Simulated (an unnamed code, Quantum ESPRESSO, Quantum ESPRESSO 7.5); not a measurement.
# hBN, 3×3 cell, one N replaced by O: simulated STM images

Aim: filled- and empty-state images of hBN, 3×3 cell, one N replaced by O in the Tersoff-Hamann picture.

Method: plane-wave DFT, PBE, GBRV ultrasoft pseudopotentials (geometry and cross-check by the unnamed code with PAW datasets; geometry under PBE), in Quantum ESPRESSO 7.5.

**1. Set-up**

The cell holds 18 atoms: 1 O, 8 N and 9 B. Its edges and angles: a = 7.536 Å, b = 7.536 Å, c = 15.000 Å, α = 90.0°, β = 90.0°, γ = 120.0°. It derives from BN. Vacuum lies along c.

As a file:

```cif
data_structure
_symmetry_space_group_name_H-M 'P 1'
_symmetry_Int_Tables_number 1
_cell_length_a 7.5360
_cell_length_b 7.5360
_cell_length_c 15.0000
_cell_angle_alpha 90.000
_cell_angle_beta 90.000
_cell_angle_gamma 120.000
_cell_volume 737.74
loop_
_atom_site_label
_atom_site_type_symbol
_atom_site_fract_x
_atom_site_fract_y
_atom_site_fract_z
_atom_site_occupancy
O1 O 0.22222 0.11111 0.50000 1
N2 N 0.22222 0.44444 0.50000 1
N3 N 0.22222 0.77778 0.50000 1
N4 N 0.55556 0.11111 0.50000 1
N5 N 0.55556 0.44444 0.50000 1
N6 N 0.55556 0.77778 0.50000 1
N7 N 0.88889 0.11111 0.50000 1
N8 N 0.88889 0.44444 0.50000 1
N9 N 0.88889 0.77778 0.50000 1
B10 B 0.11111 0.22222 0.50000 1
B11 B 0.11111 0.55556 0.50000 1
B12 B 0.11111 0.88889 0.50000 1
B13 B 0.44444 0.22222 0.50000 1
B14 B 0.44444 0.55556 0.50000 1
B15 B 0.44444 0.88889 0.50000 1
B16 B 0.77778 0.22222 0.50000 1
B17 B 0.77778 0.55556 0.50000 1
B18 B 0.77778 0.88889 0.50000 1
```

**2. Geometry from the unnamed code**

The geometry comes first, from a plane-wave PAW code, so that the later runs on this slab share one structure.

input.yaml reads:

```yaml
crystal:
  lattice:
    - [7.536, 0.0, 0.0]
    - [-3.768, 6.5263674429, 0.0]
    - [0.0, 0.0, 15.0]
  atoms:
    - { symbol: O, position: [0.2222222222, 0.1111111111, 0.5], spin: 1.0 }
    - { symbol: "N", position: [0.2222222222, 0.4444444444, 0.5] }
    - { symbol: "N", position: [0.2222222222, 0.7777777778, 0.5] }
    - { symbol: "N", position: [0.5555555556, 0.1111111111, 0.5] }
    - { symbol: "N", position: [0.5555555556, 0.4444444444, 0.5] }
    - { symbol: "N", position: [0.5555555556, 0.7777777778, 0.5] }
    - { symbol: "N", position: [0.8888888889, 0.1111111111, 0.5] }
    - { symbol: "N", position: [0.8888888889, 0.4444444444, 0.5] }
    - { symbol: "N", position: [0.8888888889, 0.7777777778, 0.5] }
    - { symbol: B, position: [0.1111111111, 0.2222222222, 0.5] }
    - { symbol: B, position: [0.1111111111, 0.5555555556, 0.5] }
    - { symbol: B, position: [0.1111111111, 0.8888888889, 0.5] }
    - { symbol: B, position: [0.4444444444, 0.2222222222, 0.5] }
    - { symbol: B, position: [0.4444444444, 0.5555555556, 0.5] }
    - { symbol: B, position: [0.4444444444, 0.8888888889, 0.5] }
    - { symbol: B, position: [0.7777777778, 0.2222222222, 0.5] }
    - { symbol: B, position: [0.7777777778, 0.5555555556, 0.5] }
    - { symbol: B, position: [0.7777777778, 0.8888888889, 0.5] }
magnetization:
  spin_polarized: true
kpoints:
  mp_grid: { grid: [4, 4, 1] }
hamiltonian:
  xc: pbe
scf:
  occupations: { method: fermi_dirac, width: 0.05 }
  convergence: { dr2_threshold: 1.0e-08 }
relax:
  f_tol: 0.02
output:
  write_potential: true
  write_density: true
  volumetric_format: npy
```

Launch:

```bash
dft run input.yaml --threads 4 --pin off --max-ram 8192MiB --backend cpu --events-out ev --progress --plain --runs-dir out
```

Numbers of over 12 decimals in the logs are rounded to 6 here.

The log of the run:

```text
Engine: dft, aarch64-unknown-linux-gnu
Pseudopotentials: kind: paw
Pseudopotential: O, paw, valence charge 6, recommended cutoff 420 eV (normal), O.paw
Pseudopotential: N, paw, valence charge 5, recommended cutoff 420 eV (normal), N.paw
Pseudopotential: B, paw, valence charge 3, recommended cutoff 420 eV (normal), B.paw
Functional definition: PBE
  parameter kappa = 0.804
  parameter beta = 0.066725
  exchange = pbe_x(kappa = kappa, mu = beta*pi^2/3)
  correlation = pbe_c(beta = beta)
Crystal: 18 atoms, lattice volume = 737.741 Å³
Basis set: ecut = 420 eV, 14511 PW (Γ), exchange–correlation on 108×108×216 points (8 copies of the dense FFT grid, shifted against one another)
Bands: 55, of which v1, the nominal top of the filled ones, is band 37 counted from 1 (36 counted from 0)
Symmetry: 12 space group operations
Space group: P-6m2 (ITA 187), of the structure as read, at distance tolerance 9.0e-5 Å
Magnetic group: BNS 187.209 (UNI 1439), of the structure as read, at distance tolerance 9.0e-5 Å
k-points: 4 of 16 (time reversal used)
Non-local potential: O, projectors of the file, l = 0: 2, l = 1: 2, l = 2: 1
Non-local potential: N, projectors of the file, l = 0: 2, l = 1: 2, l = 2: 1
Non-local potential: B, projectors of the file, l = 0: 2, l = 1: 2, l = 2: 1
PAW form: soft (Blöchl's): semilocal exchange-correlation on the pseudo side does not see the compensation charge
PAW one-centre angular grid: O, 110 points (default); XC on 64 Gauss nodes
PAW one-centre angular grid: N, 110 points (default); XC on 64 Gauss nodes
PAW one-centre angular grid: B, 110 points (default); XC on 64 Gauss nodes
Initial density: superposition of atomic densities (neutral atoms: chi_scale 0, normalization atom)
Starting moments: Σ|m| = 1 μB on 1 of 18 sites
Initial wavefunctions: pseudopotential atomic-orbital guess
Functional: x = pbe(κ = 0.804, μ = 0.219515), c = pbe(β = 0.066725)
SCF iter   1: F=—  HF=-5076.558395 eV  |F-HF|=—  |Δ(HF+E_count)|=         —  Δρ=4.02e-2 (↑3.75e-2 ↓4.02e-2)  dr2=4.54e1  dr2_m=6.79e-1  M=0.152 μB ∫|m|=0.289 μB  β_m=0.30  ethr=3.10e-3  ⟨swp⟩=8.6  Hψ=2443  notcnv=0  defer=17
preconditioner: auto → LDOS  [metal: Δε(μ)=0.021 eV  Ē_g=14.039 eV  σ=0.050 eV  W_gap=0.10  n_scr=68 (ndim 8)  ℏωp=10.1 eV  f_vac=0.696  D(μ)=11.30/eV (n_scr^D=48)]
spin=Collinear: LDOS preconditioning applied to the charge; magnetization (m = ρ↑ − ρ↓) channel mixes plain (no charge-response kernel on spin).
SCF iter   2: F=—  HF=-5065.446511 eV  |F-HF|=—  |Δ(HF+E_count)|=    1.11e1  Δρ=2.24e-2 (↑2.00e-2 ↓2.24e-2)  dr2=1.41e1  dr2_m=3.64e-1  M=0.224 μB ∫|m|=0.312 μB  β_m=0.30  ethr=3.10e-3  ⟨swp⟩=4.8  Hψ=976  notcnv=0  defer=64
SCF iter   3: F=—  HF=-5061.022535 eV  |F-HF|=—  |Δ(HF+E_count)|=    4.42e0  Δρ=1.10e-2 (↑1.01e-2 ↓1.10e-2)  dr2=1.85e0  dr2_m=1.99e-1  M=0.291 μB ∫|m|=0.352 μB  β_m=0.30  ethr=3.10e-3  ⟨swp⟩=7.5  Hψ=1176  notcnv=0  defer=58
SCF iter   4: F=—  HF=-5060.866976 eV  |F-HF|=—  |Δ(HF+E_count)|=   1.56e-1  Δρ=4.79e-3 (↑4.79e-3 ↓4.70e-3)  dr2=2.30e-1  dr2_m=1.10e-1  M=0.340 μB ∫|m|=0.385 μB  β_m=0.30  ethr=2.54e-3  ⟨swp⟩=6.4  Hψ=1139  notcnv=0  defer=49
SCF iter   5: F=—  HF=-5060.932641 eV  |F-HF|=—  |Δ(HF+E_count)|=   6.57e-2  Δρ=3.76e-3 (↑3.76e-3 ↓3.54e-3)  dr2=1.18e-1  dr2_m=6.25e-2  M=0.420 μB ∫|m|=0.456 μB  β_m=0.30  ethr=3.16e-4  ⟨swp⟩=4.1  Hψ=626  notcnv=0  defer=49
SCF iter   6: F=—  HF=-5060.990489 eV  |F-HF|=—  |Δ(HF+E_count)|=   5.78e-2  Δρ=2.60e-3 (↑2.39e-3 ↓2.60e-3)  dr2=4.45e-2  dr2_m=3.64e-2  M=0.508 μB ∫|m|=0.545 μB  β_m=0.30  ethr=1.62e-4  ⟨swp⟩=5.9  Hψ=1019  notcnv=0  defer=44
SCF iter   7: F=—  HF=-5060.998781 eV  |F-HF|=—  |Δ(HF+E_count)|=   8.29e-3  Δρ=2.01e-3 (↑1.90e-3 ↓2.01e-3)  dr2=2.62e-2  dr2_m=2.27e-2  M=0.593 μB ∫|m|=0.636 μB  β_m=0.30  ethr=6.09e-5  ⟨swp⟩=5.2  Hψ=812  notcnv=0  defer=42
Mixer restart at iter 7: flushing history
spin-set hold released at iteration 7 (site moments contracting): the magnetisation degrees of freedom join the quasi-Newton model from the next iteration; the mixer history was flushed
SCF iter   8: F=—  HF=-5061.008164 eV  |F-HF|=—  |Δ(HF+E_count)|=   9.38e-3  Δρ=1.69e-3 (↑1.53e-3 ↓1.69e-3)  dr2=2.00e-2  dr2_m=1.54e-2  M=0.701 μB ∫|m|=0.750 μB  β_m=0.54  ethr=3.59e-5  ⟨swp⟩=2.1  Hψ=446  notcnv=0  defer=42
SCF iter   9: F=—  HF=-5061.043759 eV  |F-HF|=—  |Δ(HF+E_count)|=   3.56e-2  Δρ=7.24e-4 (↑6.03e-4 ↓7.24e-4)  dr2=5.42e-3  dr2_m=2.53e-3  M=0.970 μB ∫|m|=1.097 μB  β_m=0.77  ethr=2.73e-5  ⟨swp⟩=2.9  Hψ=828  notcnv=0  defer=42
SCF iter  10: F=—  HF=-5061.050948 eV  |F-HF|=—  |Δ(HF+E_count)|=   7.19e-3  Δρ=2.63e-4 (↑2.63e-4 ↓2.26e-4)  dr2=1.83e-3  dr2_m=2.00e-4  M=0.993 μB ∫|m|=1.198 μB  β_m=0.87  ethr=7.42e-6  ⟨swp⟩=2.9  Hψ=858  notcnv=0  defer=42
SCF iter  11: F=—  HF=-5061.051189 eV  |F-HF|=—  |Δ(HF+E_count)|=   2.41e-4  Δρ=1.38e-4 (↑9.90e-5 ↓1.38e-4)  dr2=5.01e-4  dr2_m=1.38e-5  M=0.994 μB ∫|m|=1.209 μB  β_m=0.84  ethr=2.50e-6  ⟨swp⟩=2.1  Hψ=745  notcnv=0  defer=42
SCF iter  12: F=—  HF=-5061.051300 eV  |F-HF|=—  |Δ(HF+E_count)|=   1.11e-4  Δρ=4.75e-5 (↑4.74e-5 ↓4.75e-5)  dr2=6.27e-5  dr2_m=6.05e-6  M=0.995 μB ∫|m|=1.216 μB  β_m=0.84  ethr=6.86e-7  ⟨swp⟩=3.2  Hψ=793  notcnv=0  defer=42
SCF iter  13: F=—  HF=-5061.051184 eV  |F-HF|=—  |Δ(HF+E_count)|=   1.16e-4  Δρ=3.62e-5 (↑2.29e-5 ↓3.62e-5)  dr2=1.63e-5  dr2_m=2.61e-6  M=0.996 μB ∫|m|=1.214 μB  β_m=0.82  ethr=8.59e-8  ⟨swp⟩=3.2  Hψ=798  notcnv=0  defer=42
SCF iter  14: F=—  HF=-5061.051178 eV  |F-HF|=—  |Δ(HF+E_count)|=   6.03e-6  Δρ=1.08e-5 (↑1.08e-5 ↓7.31e-6)  dr2=1.39e-6  dr2_m=2.98e-7  M=0.996 μB ∫|m|=1.213 μB  β_m=0.83  ethr=2.24e-8  ⟨swp⟩=4.4  Hψ=808  notcnv=0  defer=42
SCF iter  15: F=—  HF=-5061.051185 eV  |F-HF|=—  |Δ(HF+E_count)|=   6.94e-6  Δρ=4.27e-6 (↑3.69e-6 ↓4.27e-6)  dr2=5.04e-7  dr2_m=3.71e-8  M=0.996 μB ∫|m|=1.212 μB  β_m=0.77  ethr=1.91e-9  ⟨swp⟩=3.5  Hψ=834  notcnv=0  defer=42
SCF iter  16: F=—  HF=-5061.051194 eV  |F-HF|=—  |Δ(HF+E_count)|=   8.51e-6  Δρ=2.81e-6 (↑2.81e-6 ↓1.52e-6)  dr2=1.76e-7  dr2_m=1.71e-8  M=0.996 μB ∫|m|=1.212 μB  β_m=0.88  ethr=6.90e-10  ⟨swp⟩=3.1  Hψ=728  notcnv=0  defer=42
SCF iter  17: F=—  HF=-5061.051193 eV  |F-HF|=—  |Δ(HF+E_count)|=   2.68e-7  Δρ=7.18e-7 (↑7.18e-7 ↓6.46e-7)  dr2=1.47e-8  dr2_m=9.14e-10  M=0.996 μB ∫|m|=1.212 μB  β_m=0.81  ethr=2.41e-10  ⟨swp⟩=3.5  Hψ=802  notcnv=0  defer=42
SCF iter  18: F=-5061.051194 eV  HF=-5061.051193 eV  |F-HF|=5.55e-8  |Δ(HF+E_count)|=   1.56e-7  Δρ=2.59e-7 (↑2.42e-7 ↓2.59e-7)  dr2=2.86e-9  dr2_m=1.60e-10  M=0.996 μB ∫|m|=1.212 μB  ethr=1.37e-11  ⟨swp⟩=8.8  Hψ=2460  notcnv=0
SCF 1 converged in 18 iterations: F = -5061.051194 eV  dr2 = 2.86e-9
[...]
SCF iter   2: F=—  HF=-5061.228204 eV  |F-HF|=—  |Δ(HF+E_count)|=   2.68e-4  Δρ=1.32e-4 (↑1.22e-4 ↓1.32e-4)  dr2=5.97e-4  dr2_m=2.07e-6  M=0.994 μB ∫|m|=1.264 μB  β_m=0.50  ethr=2.10e-6  ⟨swp⟩=2.8  Hψ=592  notcnv=0  defer=47
SCF iter   3: F=—  HF=-5061.228048 eV  |F-HF|=—  |Δ(HF+E_count)|=   1.56e-4  Δρ=4.82e-5 (↑2.79e-5 ↓4.82e-5)  dr2=4.74e-5  dr2_m=1.30e-6  M=0.994 μB ∫|m|=1.264 μB  β_m=0.58  ethr=8.17e-7  ⟨swp⟩=2.1  Hψ=689  notcnv=0  defer=47
SCF iter   4: F=—  HF=-5061.228061 eV  |F-HF|=—  |Δ(HF+E_count)|=   1.30e-5  Δρ=2.84e-5 (↑1.29e-5 ↓2.84e-5)  dr2=1.61e-5  dr2_m=6.55e-7  M=0.994 μB ∫|m|=1.264 μB  β_m=0.66  ethr=6.49e-8  ⟨swp⟩=3.4  Hψ=731  notcnv=0  defer=47
SCF iter   5: F=—  HF=-5061.228067 eV  |F-HF|=—  |Δ(HF+E_count)|=   6.18e-6  Δρ=1.01e-5 (↑6.72e-6 ↓1.01e-5)  dr2=2.40e-6  dr2_m=1.70e-7  M=0.994 μB ∫|m|=1.263 μB  β_m=0.83  ethr=2.20e-8  ⟨swp⟩=3.9  Hψ=781  notcnv=0  defer=47
SCF iter   6: F=—  HF=-5061.228076 eV  |F-HF|=—  |Δ(HF+E_count)|=   8.53e-6  Δρ=4.96e-6 (↑4.09e-6 ↓4.96e-6)  dr2=4.71e-7  dr2_m=2.56e-8  M=0.994 μB ∫|m|=1.263 μB  β_m=0.73  ethr=3.28e-9  ⟨swp⟩=3.2  Hψ=772  notcnv=0  defer=47
SCF iter   7: F=—  HF=-5061.228073 eV  |F-HF|=—  |Δ(HF+E_count)|=   2.52e-6  Δρ=2.31e-6 (↑2.31e-6 ↓1.09e-6)  dr2=7.06e-8  dr2_m=9.33e-9  M=0.994 μB ∫|m|=1.263 μB  β_m=0.86  ethr=6.45e-10  ⟨swp⟩=2.9  Hψ=766  notcnv=0  defer=47
SCF iter   8: F=—  HF=-5061.228075 eV  |F-HF|=—  |Δ(HF+E_count)|=   1.85e-6  Δρ=1.07e-6 (↑1.07e-6 ↓7.08e-7)  dr2=2.13e-8  dr2_m=1.52e-9  M=0.994 μB ∫|m|=1.263 μB  β_m=0.86  ethr=9.68e-11  ⟨swp⟩=4.2  Hψ=797  notcnv=0  defer=47
iter 9 did not close the SCF: its close was put off for a magnetic moment that had not settled (scf_convergence_deferred on its scf_iter line)
SCF iter   9: F=-5061.228075 eV  HF=-5061.228075 eV  |F-HF|=1.44e-7  |Δ(HF+E_count)|=   1.55e-7  Δρ=4.71e-7 (↑4.71e-7 ↓4.10e-7)  dr2=6.04e-9  dr2_m=2.31e-10  M=0.994 μB ∫|m|=1.263 μB  β_m=0.84  ethr=1.37e-11  ⟨swp⟩=9.5  Hψ=2533  notcnv=0
SCF iter  10: F=-5061.228075 eV  HF=-5061.228075 eV  |F-HF|=6.12e-8  |Δ(HF+E_count)|=   1.35e-8  Δρ=1.82e-7 (↑1.82e-7 ↓1.80e-7)  dr2=1.32e-9  dr2_m=5.92e-11  M=0.994 μB ∫|m|=1.263 μB  ethr=8.28e-12  ⟨swp⟩=5.9  Hψ=2593  notcnv=0
SCF 4 converged in 10 iterations: F = -5061.228075 eV  dr2 = 1.32e-9
  greatest PAW one-centre occupation: 0.853 electrons in one spin orbital (limit 2), on the O atom at site 0 (counted from 0), in its partial waves of l = 0
relax step   4: F+E_penalty+E_count = -5061.22807520 eV  Δ(F+E_penalty+E_count) = -1.619e-3 eV  max|allowed force component| = 1.484e-2 eV/Å  Δτ_max = 0.0030 Å  (10 SCF iters, accepted)
NSCF: frozen V_eff on 4 k-points
the band table was solved once a step of the walk had ended and its energy, with any forces and stress, was formed, with the checks that follow a solve (3426 applications of the Hamiltonian). They found nothing against the state; the energy, forces and stress were not computed again (output.eigenvalues in the input reference)
WARN: The output density's exchange-correlation potential varies sharply where the density is thin. Do not read a vacuum level from v_tot or v_xc, or from such a field of the output density. On a cell that repeats whose density bears no net charge and no dipole along the vacuum's axis use v_es (v_loc + v_h of the components); under efield.dipole_correction with no amplitude use v_es + v_field, which holds any externa [...]
SCF converged after 10 iterations
Magnetization: 0.9940 μB (36.9970 up, 36.0030 down)
Absolute magnetization: 1.2633 μB (∫|ρ↑−ρ↓|, with the PAW one-centre terms)
Spin contamination: 0.0057 ħ² per cell (⟨S²⟩ above its minimum at these occupations)
Per-site moments (μB) at R_I (Å): [(0.017301, 0.617900), (-0.013191, 0.587436), (-0.013191, 0.587436), (-0.013191, 0.587436), (-0.013191, 0.587436), (-0.018323, 0.594169), (-0.013191, 0.587436), (-0.0055029, 0.597618), (-0.013191, 0.587436), (0.037269, 0.587436), (0.016666, 0.597618), (0.037269, 0.587436), (0.037269, 0.587436), (0.038023, 0.594169), (0.038023, 0.594169), (0.016666, 0.597618), (0.016666, 0.597618), (0.038023, 0.594169)]
Free energy (F): -5061.228075 eV
Harris-Foulkes:  -5061.228075 eV  (|F-HF|=6.12e-8)
Internal energy: -5061.178229 eV  (E = F + TS)
E sigma→0 (E₀):  -5061.203152 eV
Entropy (-TS):   -0.049846 eV (-2.769 meV/atom)
Fermi energy:    0.902740 eV
--- Per-component energies (eV) ---
  E_band       = -804.104182
  E_kinetic    = 1689.896511
  E_local      = -21753.636915  (includes V_loc(G=0)·N_el)
  E_nonlocal   = 520.641120
  E_hartree    = 10001.722998
  E_xc         = -840.098538
  E_vxc        = -1042.811743  (∫ρ·V_xc dr)
  E_paw        = -1891.674894  (= ΣΔE_a)
  E_vpaw       = -221.642973  (= ΣTr[D̂ρ^β])
  E_aug_tail   = 0.003337  (compensation charges beyond the density's cutoff)
  E_ewald      = 7211.968151
  E_smearing   = -0.049846  (= −TS)
  E_closure    = 0.000000  (closes the sum)
  Σ components = -5061.228075   (vs F -5061.228075, Δ=0.00e0)
--- Forces (eV/Å), atoms counted from 1 ---
  atom   1  O     -0.00000000     0.00000000     0.00000000
  atom   2  N      0.01175644    -0.00931241     0.00000000
  atom   3  N     -0.00218657     0.01483758     0.00000000
  atom   4  N     -0.01394301    -0.00552517     0.00000000
  atom   5  N     -0.01175644    -0.00931241     0.00000000
  atom   6  N      0.00000000    -0.00000000     0.00000000
  atom   7  N      0.01394301    -0.00552517     0.00000000
  atom   8  N      0.00000000    -0.00000000     0.00000000
  atom   9  N      0.00218657     0.01483758     0.00000000
  atom  10  B      0.00257402    -0.00148611     0.00000000
  atom  11  B     -0.01004068    -0.00579699     0.00000000
  atom  12  B     -0.00000000     0.00297223     0.00000000
  atom  13  B     -0.00257402    -0.00148611     0.00000000
  atom  14  B     -0.00000000     0.00318563     0.00000000
  atom  15  B      0.00275884    -0.00159282     0.00000000
  atom  16  B     -0.00000000     0.01159397     0.00000000
  atom  17  B      0.01004068    -0.00579699     0.00000000
  atom  18  B     -0.00275884    -0.00159282     0.00000000
  max |Σ_I F_I| component: 2.80e-16 eV/Å
--- Band table (eV; the first three rows and the last of 8) ---
  k-point 0 ↑: bands = [... 33 lower, -5.3017, -4.1620, -3.6637, 0.7740, 0.7740, 0.8867, 1.8016, 2.1227, ... 14 higher]
  k-point 1 ↑: bands = [... 33 lower, -5.2051, -4.3362, -3.9979, 0.8929, 1.0191, 1.1192, 1.4333, 2.0860, ... 14 higher]
  k-point 2 ↑: bands = [... 33 lower, -4.7413, -4.7071, -4.5111, 0.7518, 1.2935, 1.5102, 1.6420, 1.6650, ... 14 higher]
  k-point 3 ↓: bands = [... 33 lower, -4.6875, -4.5345, -4.2579, 1.3079, 1.3588, 1.5544, 1.7369, 2.0815, ... 14 higher]
--- Relaxed structure (4 steps of the walk, 4 accepted, 0 SCFs on fresh bases) ---
  F+E_penalty+E_count = -5061.22807520 eV   max|allowed force component| = 1.484e-2 eV/Å
  atoms:
    - { symbol: O, position: [0.222222, 0.111111, 0.500000] }
    - { symbol: N, position: [0.222597, 0.443964, 0.500000] }
    - { symbol: N, position: [0.222597, 0.778633, 0.500000] }
    - { symbol: N, position: [0.554700, 0.110737, 0.500000] }
    - { symbol: N, position: [0.554700, 0.443964, 0.500000] }
    - { symbol: N, position: [0.555556, 0.777778, 0.500000] }
    - { symbol: N, position: [0.889370, 0.110737, 0.500000] }
    - { symbol: N, position: [0.888889, 0.444444, 0.500000] }
    - { symbol: N, position: [0.889370, 0.778633, 0.500000] }
    - { symbol: B, position: [0.107462, 0.225872, 0.500000] }
    - { symbol: B, position: [0.110876, 0.555438, 0.500000] }
    - { symbol: B, position: [0.107462, 0.881590, 0.500000] }
    - { symbol: B, position: [0.451743, 0.225872, 0.500000] }
    - { symbol: B, position: [0.445203, 0.557072, 0.500000] }
    - { symbol: B, position: [0.445203, 0.888131, 0.500000] }
    - { symbol: B, position: [0.777895, 0.222457, 0.500000] }
    - { symbol: B, position: [0.777895, 0.555438, 0.500000] }
    - { symbol: B, position: [0.776262, 0.888131, 0.500000] }
```

Elapsed: 45 s, on 4 threads of Arm Neoverse V1, shared host; peak memory 1.3 GiB; 2.8 min of CPU time.

Relaxation path:

```tsv
step	energy less that of the first step (eV)	largest force component (eV/Å)
1	0.0000	2.1919
2	-0.1153	1.2699
3	-0.1753	0.1339
4	-0.1769	0.0148
```

Forces are held to the 12 operations that the run works with; a distortion that breaks them can't arise in this run.

The atoms that moved most (Å):

```tsv
atom	dx	dy	dz	length
B10	-0.041	0.024	0.000	0.048
B13	0.041	0.024	0.000	0.048
B12	0.000	-0.048	0.000	0.048
B14	0.000	0.010	0.000	0.010
B15	0.009	-0.005	0.000	0.010
B18	-0.009	-0.005	0.000	0.010
N3	0.000	0.006	0.000	0.006
N9	0.000	0.006	0.000	0.006
```

The relaxation lowers the energy by 10 meV an atom.

Numbers from this step:

* free energy: -5061.2281 eV
* energy at zero smearing: -5061.2032 eV
* smearing term TS: 0.04985 eV
* Fermi energy: 0.9027 eV
* magnetization: 0.9940 μB
* absolute magnetization: 1.263 μB
* symmetry operations: 12

(Part 1 of 5 ends here.)

[Logs are printed without paths, hosts, clocks, repeated set-up lines and the standing remarks that a program may print on its own settings, such as how far it seeks lower states.]

[Hosts, paths, dates, database ids (printed as entryN), source tags and the programs' standing remarks are cut or masked in the printed files.]

[Maps of the electrostatic potential energy from the unnamed code leave out the sawtooth potential of an applied field or a dipole correction, so their vacuum need not be flat; planar profiles and work functions include it.]
